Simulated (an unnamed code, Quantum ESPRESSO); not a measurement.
# 1T-ZrSSe, 1 layer against a metal electrode, part 2 of 4

Aim: potential against charge for 1T-ZrSSe, 1 layer facing a metal electrode, and the capacitance that follows.

Quantum ESPRESSO 7.5; plane-wave DFT, PBE, GBRV ultrasoft pseudopotentials; geometry by the unnamed code with PAW datasets.

So far: Set-up; Relaxation with the unnamed code.

### Step 3. Self-consistent run: charge -0.0363 e

ESM with bc3 puts vacuum below and a metal electrode at the cell's upper end, z = c/2, which holds the counter charge and sets the zero of potential. tot_charge counts missing electrons, so a negative value adds electrons. The energies and forces that the log prints for charged cells are not used here.

Level of this step: plane-wave DFT, PBE, GBRV ultrasoft pseudopotentials (Quantum ESPRESSO 7.5).

Input file q0.in:

```
&control
  prefix = 'q0'
  outdir = './out'
  pseudo_dir = './pseudo'
  calculation = 'scf'
  tprnfor = .true.
/
&system
  ibrav = 0
  nat = 3
  ntyp = 3
  ecutwfc = 40
  ecutrho = 200
  occupations = 'smearing'
  smearing = 'fd'
  degauss = 0.004
  assume_isolated = 'esm'
  esm_bc = 'bc3'
  tot_charge = -0.0363
/
&electrons
  conv_thr = 1e-08
  mixing_beta = 0.4
  electron_maxstep = 120
  mixing_mode = 'local-TF'
/
ATOMIC_SPECIES
  Se  78.9710  se_pbe_v1.uspp.F.UPF
  Zr  91.2240  zr_pbe_v1.uspp.F.UPF
  S   32.0600  s_pbe_v1.4.uspp.F.UPF
CELL_PARAMETERS angstrom
  3.74167672945524 0.00000000000000 0.00000000000000
  -1.87083836472762 3.24038710045731 0.00000000000000
  0.00000000000000 0.00000000000000 19.30225778000000
ATOMIC_POSITIONS crystal
  Se  0.666666666667 0.333333333333 -0.026602678284
  Zr  0.000000000000 -0.000000000000 0.058306597630
  S   0.333333333333 0.666666666667 0.130217500073
K_POINTS automatic
  30 30 1 0 0 0
```

Launch:

```bash
> OMP_NUM_THREADS=1 mpirun -n 4 pw.x -nk 4 -in q0.in > q0.out
```

Output:

```text
Program PWSCF v.7.5 starts
[citation notice left out]

     Parallel version (MPI & OpenMP), running on       4 processor cores
     Number of MPI processes:                 4
     Threads/MPI process:                     1

     MPI processes distributed on     1 nodes
[...]
Current dimensions of program PWSCF are:
     Max number of different atomic species (ntypx) = 10
     Max number of k-points (npk) =  40000
     Max angular momentum in pseudopotentials (lmaxx) =  4
     Message from routine setup:
     using ibrav=0 with symmetry is DISCOURAGED, use correct ibrav instead

     K-points division:     npool     =       4
     Subspace diagonalization in iterative solution of the eigenvalue problem:
     a serial algorithm will be used

     G-vector sticks info
     --------------------
     sticks:   dense  smooth     PW     G-vecs:    dense   smooth      PW
     Sum         685     559    163                75321    54033    8823

     Using Slab Decomposition

     bravais-lattice index     =            0
     lattice parameter (alat)  =       7.0707  a.u.
     unit-cell volume          =    1579.3118 (a.u.)^3
     number of atoms/cell      =            3
     number of atomic types    =            3
     number of electrons       =        24.04
     number of Kohn-Sham states=           16
     kinetic-energy cutoff     =      40.0000  Ry
     charge density cutoff     =     200.0000  Ry
     scf convergence threshold =      1.0E-08
     mixing beta               =       0.4000
     number of iterations used =            8  local-TF  mixing
     Exchange-correlation=  SLA  PW   PBX  PBC
                           (   1   4   3   4   0   0   0)

     Effective Screening Medium Method
     =================================
     Boundary Conditions: Vacuum-Slab-Metal
     total charge in unit cell        =  -0.0363
     grid points for fit at edges     =        4

     celldm(1)=   7.070744  celldm(2)=   0.000000  celldm(3)=   0.000000
     celldm(4)=   0.000000  celldm(5)=   0.000000  celldm(6)=   0.000000

     crystal axes: (cart. coord. in units of alat)
               a(1) = (   1.000000   0.000000   0.000000 )
               a(2) = (  -0.500000   0.866025   0.000000 )
               a(3) = (   0.000000   0.000000   5.158719 )

     reciprocal axes: (cart. coord. in units 2 pi/alat)
               b(1) = (  1.000000  0.577350 -0.000000 )
               b(2) = (  0.000000  1.154701  0.000000 )
               b(3) = (  0.000000 -0.000000  0.193847 )

     PseudoPot. # 1 for Se read from file:
     ./pseudo/se_pbe_v1.uspp.F.UPF
     Pseudo is Ultrasoft + core correction, Zval =  6.0
     Generated by new atomic code, or converted to UPF format
     Using radial grid of  877 points,  6 beta functions with:
                l(1) =   0
                l(2) =   0
                l(3) =   1
                l(4) =   1
                l(5) =   2
                l(6) =   2
     Q(r) pseudized with  8 coefficients,  rinner =    1.300   1.300   1.300
                                                       1.300   1.300

     PseudoPot. # 2 for Zr read from file:
     ./pseudo/zr_pbe_v1.uspp.F.UPF
     Pseudo is Ultrasoft + core correction, Zval = 12.0
     Generated by new atomic code, or converted to UPF format
     Using radial grid of  887 points,  6 beta functions with:
                l(1) =   0
                l(2) =   0
                l(3) =   1
                l(4) =   1
                l(5) =   2
                l(6) =   2
     Q(r) pseudized with  6 coefficients,  rinner =    1.200   1.200   1.200
                                                       1.200   1.200

     PseudoPot. # 3 for S  read from file:
     ./pseudo/s_pbe_v1.4.uspp.F.UPF
     Pseudo is Ultrasoft + core correction, Zval =  6.0
     Generated by new atomic code, or converted to UPF format
     Using radial grid of  907 points,  6 beta functions with:
                l(1) =   0
                l(2) =   0
                l(3) =   1
                l(4) =   1
                l(5) =   2
                l(6) =   2
     Q(r) pseudized with  8 coefficients,  rinner =    1.300   1.300   1.300
                                                       1.300   1.300

     atomic species   valence    mass     pseudopotential
     Se                6.00    78.97100     Se( 1.00)
     Zr               12.00    91.22400     Zr( 1.00)
     S                 6.00    32.06000     S ( 1.00)

      6 Sym. Ops. (no inversion) found

   Cartesian axes

     site n.     atom                  positions (alat units)
         1        Se     tau(   1) = (   0.5000000   0.2886751  -0.1372357  )
         2        Zr     tau(   2) = (   0.0000000   0.0000000   0.3007873  )
         3        S      tau(   3) = (  -0.0000000   0.5773503   0.6717555  )

     number of k points=    91  Fermi-Dirac smearing, width (Ry)=  0.0040
                       cart. coord. in units 2pi/alat
        k(    1) = (   0.0000000   0.0000000   0.0000000), wk =   0.0022222
        k(    2) = (   0.0000000   0.0384900   0.0000000), wk =   0.0133333
        k(    3) = (   0.0000000   0.0769800   0.0000000), wk =   0.0133333
        k(    4) = (   0.0000000   0.1154701   0.0000000), wk =   0.0133333
        k(    5) = (   0.0000000   0.1539601   0.0000000), wk =   0.0133333
        k(    6) = (   0.0000000   0.1924501   0.0000000), wk =   0.0133333
        k(    7) = (   0.0000000   0.2309401   0.0000000), wk =   0.0133333
        k(    8) = (   0.0000000   0.2694301   0.0000000), wk =   0.0133333
        k(    9) = (   0.0000000   0.3079201   0.0000000), wk =   0.0133333
        k(   10) = (   0.0000000   0.3464102   0.0000000), wk =   0.0133333
[...]
k(   91) = (   0.3333333   0.5773503   0.0000000), wk =   0.0044444

     Dense  grid:    75321 G-vectors     FFT dimensions: (  32,  32, 180)

     Smooth grid:    54033 G-vectors     FFT dimensions: (  30,  30, 150)

     Initial potential from superposition of free atoms

     starting charge      23.9977, renormalised to      24.0363

     negative rho (up, down):  6.002E-02 0.000E+00
     Starting wfcs are   21 randomized atomic wfcs

     Self-consistent Calculation

     iteration #  1     ecut=    40.00 Ry     beta= 0.40
     Davidson diagonalization with overlap
     ethr =  1.00E-02,  avg # of iterations =  1.9

[...]
c_bands:  1 eigenvalues not converged
     c_bands:  1 eigenvalues not converged
     c_bands:  1 eigenvalues not converged
     c_bands:  1 eigenvalues not converged
     c_bands:  1 eigenvalues not converged
     c_bands:  1 eigenvalues not converged
     c_bands:  2 eigenvalues not converged
     c_bands:  1 eigenvalues not converged
     c_bands:  1 eigenvalues not converged
     c_bands:  1 eigenvalues not converged
     c_bands:  1 eigenvalues not converged
     c_bands:  1 eigenvalues not converged
     c_bands:  1 eigenvalues not converged
[...]
negative rho (up, down):  6.187E-02 0.000E+00

[...]
total energy              =    -167.18524401 Ry
     estimated scf accuracy    <       0.00080426 Ry

     iteration # 11     ecut=    40.00 Ry     beta= 0.40
[...]
c_bands:  1 eigenvalues not converged
     c_bands:  1 eigenvalues not converged
     c_bands:  1 eigenvalues not converged
     c_bands:  1 eigenvalues not converged
     c_bands:  1 eigenvalues not converged
     c_bands:  1 eigenvalues not converged
     c_bands:  1 eigenvalues not converged
     c_bands:  1 eigenvalues not converged
     c_bands:  1 eigenvalues not converged
[...]
negative rho (up, down):  6.276E-02 0.000E+00

[...]
total energy              =    -167.18454671 Ry
     estimated scf accuracy    <       0.00191219 Ry

     iteration # 12     ecut=    40.00 Ry     beta= 0.40
[...]
c_bands:  1 eigenvalues not converged
     c_bands:  1 eigenvalues not converged
     c_bands:  1 eigenvalues not converged
     c_bands:  1 eigenvalues not converged
     c_bands:  1 eigenvalues not converged
     c_bands:  1 eigenvalues not converged
     c_bands:  1 eigenvalues not converged
[...]
negative rho (up, down):  6.295E-02 0.000E+00

[...]
total energy              =    -167.18475651 Ry
     estimated scf accuracy    <       0.00029742 Ry

     iteration # 13     ecut=    40.00 Ry     beta= 0.40
[...]
c_bands:  1 eigenvalues not converged
     c_bands:  1 eigenvalues not converged
     c_bands:  1 eigenvalues not converged
     c_bands:  1 eigenvalues not converged
     c_bands:  1 eigenvalues not converged
     c_bands:  1 eigenvalues not converged
[...]
negative rho (up, down):  6.279E-02 0.000E+00

[...]
total energy              =    -167.18491599 Ry
     estimated scf accuracy    <       0.00063085 Ry

     iteration # 14     ecut=    40.00 Ry     beta= 0.40
[...]
c_bands:  1 eigenvalues not converged
     c_bands:  1 eigenvalues not converged
     c_bands:  1 eigenvalues not converged
     c_bands:  1 eigenvalues not converged
[...]
negative rho (up, down):  6.334E-02 0.000E+00

[...]
total energy              =    -167.18494967 Ry
     estimated scf accuracy    <       0.00040748 Ry

[...]
iteration # 23     ecut=    40.00 Ry     beta= 0.40
[...]
negative rho (up, down):  6.284E-02 0.000E+00

[...]
total energy              =    -167.18498690 Ry
     estimated scf accuracy    <       0.00000898 Ry

     iteration # 24     ecut=    40.00 Ry     beta= 0.40
[...]
negative rho (up, down):  6.284E-02 0.000E+00

[...]
total energy              =    -167.18498892 Ry
     estimated scf accuracy    <       0.00000029 Ry

     iteration # 25     ecut=    40.00 Ry     beta= 0.40
[...]
c_bands:  1 eigenvalues not converged
     c_bands:  1 eigenvalues not converged
     c_bands:  1 eigenvalues not converged
[...]
negative rho (up, down):  6.284E-02 0.000E+00

[...]
total energy              =    -167.18499249 Ry
     estimated scf accuracy    <       0.00000105 Ry

     iteration # 26     ecut=    40.00 Ry     beta= 0.40
[...]
negative rho (up, down):  6.285E-02 0.000E+00

[...]
total energy              =    -167.18498335 Ry
     estimated scf accuracy    <       0.00000072 Ry

     iteration # 27     ecut=    40.00 Ry     beta= 0.40
[...]
negative rho (up, down):  6.285E-02 0.000E+00

[...]
total energy              =    -167.18498010 Ry
     estimated scf accuracy    <       0.00000034 Ry

     iteration # 28     ecut=    40.00 Ry     beta= 0.40
[...]
negative rho (up, down):  6.286E-02 0.000E+00

[...]
total energy              =    -167.18497855 Ry
     estimated scf accuracy    <       0.00000011 Ry

     iteration # 29     ecut=    40.00 Ry     beta= 0.40
[...]
negative rho (up, down):  6.286E-02 0.000E+00

[...]
total energy              =    -167.18497794 Ry
     estimated scf accuracy    <       0.00000003 Ry

     iteration # 30     ecut=    40.00 Ry     beta= 0.40
[...]
negative rho (up, down):  6.287E-02 0.000E+00

[...]
End of self-consistent calculation

          k = 0.0000 0.0000 0.0000 (  6691 PWs)   bands (ev):

   -51.8022 -29.8426 -29.7283 -29.7283 -15.3025 -14.3040  -6.5323  -5.3478
    -5.3478  -3.6526  -2.5084  -2.5084  -1.2314  -1.2314  -0.4628   1.2443

          k = 0.0000 0.0385 0.0000 (  6723 PWs)   bands (ev):

   -51.8021 -29.8421 -29.7307 -29.7288 -15.2921 -14.3043  -6.5186  -5.3768
    -5.3421  -3.6239  -2.6079  -2.5521  -1.2059  -1.1815  -0.4410   1.2574

          k = 0.0000 0.0770 0.0000 (  6725 PWs)   bands (ev):

   -51.8016 -29.8406 -29.7376 -29.7303 -15.2614 -14.3055  -6.4782  -5.4549
    -5.3255  -3.5515  -2.8593  -2.6643  -1.1660  -1.0516  -0.3774   1.3093

          k = 0.0000 0.1155 0.0000 (  6707 PWs)   bands (ev):

   -51.8009 -29.8382 -29.7488 -29.7327 -15.2114 -14.3071  -6.4125  -5.5623
    -5.2997  -3.4874  -3.1647  -2.8105  -1.1562  -0.8776  -0.2816   1.3722

          k = 0.0000 0.1540 0.0000 (  6723 PWs)   bands (ev):

   -51.7999 -29.8349 -29.7637 -29.7359 -15.1439 -14.3090  -6.3248  -5.6791
    -5.2673  -3.6675  -3.2683  -2.9647  -1.1834  -0.6880  -0.1715   1.3900

          k = 0.0000 0.1925 0.0000 (  6730 PWs)   bands (ev):

   -51.7986 -29.8310 -29.7816 -29.7398 -15.0616 -14.3105  -6.2227  -5.7882
    -5.2320  -4.0346  -3.2220  -3.1110  -1.2389  -0.5010  -0.0617   1.3229

[...]
the Fermi energy is    -1.7948 ev

!    total energy              =    -167.18497604 Ry
     estimated scf accuracy    <          8.3E-09 Ry
     smearing contrib. (-TS)   =      -0.00038609 Ry
     internal energy E=F+TS    =    -167.18458996 Ry

     The total energy is F=E-TS. E is the sum of the following terms:
     one-electron contribution =   -5020.14034581 Ry
     hartree contribution      =    2509.74258450 Ry
     xc contribution           =     -55.93609464 Ry
     ewald contribution        =    2399.14926600 Ry

     convergence has been achieved in  30 iterations

     negative rho (up, down):  6.287E-02 0.000E+00

     Forces acting on atoms (cartesian axes, Ry/au):

     atom    1 type  1   force =     0.00000000    0.00000000    0.00083022
     atom    2 type  2   force =     0.00000000    0.00000000   -0.00470082
     atom    3 type  3   force =     0.00000000    0.00000000    0.00420145

     Total force =     0.006359     Total SCF correction =     0.000246

[...]
=------------------------------------------------------------------------------=
   JOB DONE.
=------------------------------------------------------------------------------=
[...]
```

Read from the output:

| Quantity | Value |
| --- | --- |
| Fermi energy | -1.795 eV |
| vacuum line at the lower end of the cell, over the Fermi level | 5.187 eV |
| slope of the potential above | -0.5425 eV/Å |
| vacuum line at the upper end of the cell, over the Fermi level | 1.794 eV |

Electrostatic potential energy of an electron; zero at the Fermi level. Potential energy, planar mean against z:

z (Å), potential energy, planar mean (eV) and a bar from the least value:
```
     -9.5        5.2 ##############################
     -9.0        5.2 ##############################
     -8.5        5.2 ##############################
     -8.0        5.2 ##############################
     -7.5        5.2 ##############################
     -7.0        5.2 ##############################
     -6.5        5.2 ##############################
     -6.0        5.2 ##############################
     -5.5        5.2 ##############################
     -5.0        5.2 ##############################
     -4.5        5.2 ##############################
     -4.0        5.2 ##############################
     -3.5        5.2 ##############################
     -3.0        5.2 ##############################
     -2.5        5.1 ##############################
     -2.0        4.7 #############################
     -1.5        3.0 ###########################
     -1.0       -4.3 ##################
     -0.5      -11.8 #########
      0.0       -6.7 ###############
      0.5       -7.7 ##############
      1.0      -19.2 
      1.5      -14.4 ######
      2.0       -7.6 ##############
      2.5       -9.8 ############
      3.0       -2.7 ####################
      3.5        3.2 ############################
      4.0        4.4 #############################
      4.5        4.5 #############################
      5.0        4.3 #############################
      5.5        4.0 #############################
      6.0        3.8 ############################
      6.5        3.5 ############################
      7.0        3.2 ############################
      7.5        3.0 ###########################
      8.0        2.7 ###########################
      8.5        2.4 ###########################
      9.0        2.1 ##########################
      9.5        1.9 ##########################
```

The run needed 30 iterations to bring the estimated error under 1e-08 Ry.

Inside the slab this potential holds the local part of the pseudopotentials, which can be repulsive at the nuclei; only its value in the vacuum has a meaning of its own.

Gauss's law asks for a slope of 180.95 q/A = -0.542 eV/Å in the gap; the run gives -0.542.

[end of part 2 of 4]

[Logs are printed without paths, hosts, clocks, repeated set-up lines and the standing remarks that a program may print on its own settings, such as how far it seeks lower states.]

[Hosts, paths, dates, database ids (printed as entryN), source tags and the programs' standing remarks are cut or masked in the printed files.]

[Maps of the electrostatic potential energy from the unnamed code leave out the sawtooth potential of an applied field or a dipole correction, so their vacuum need not be flat; planar profiles and work functions include it.]
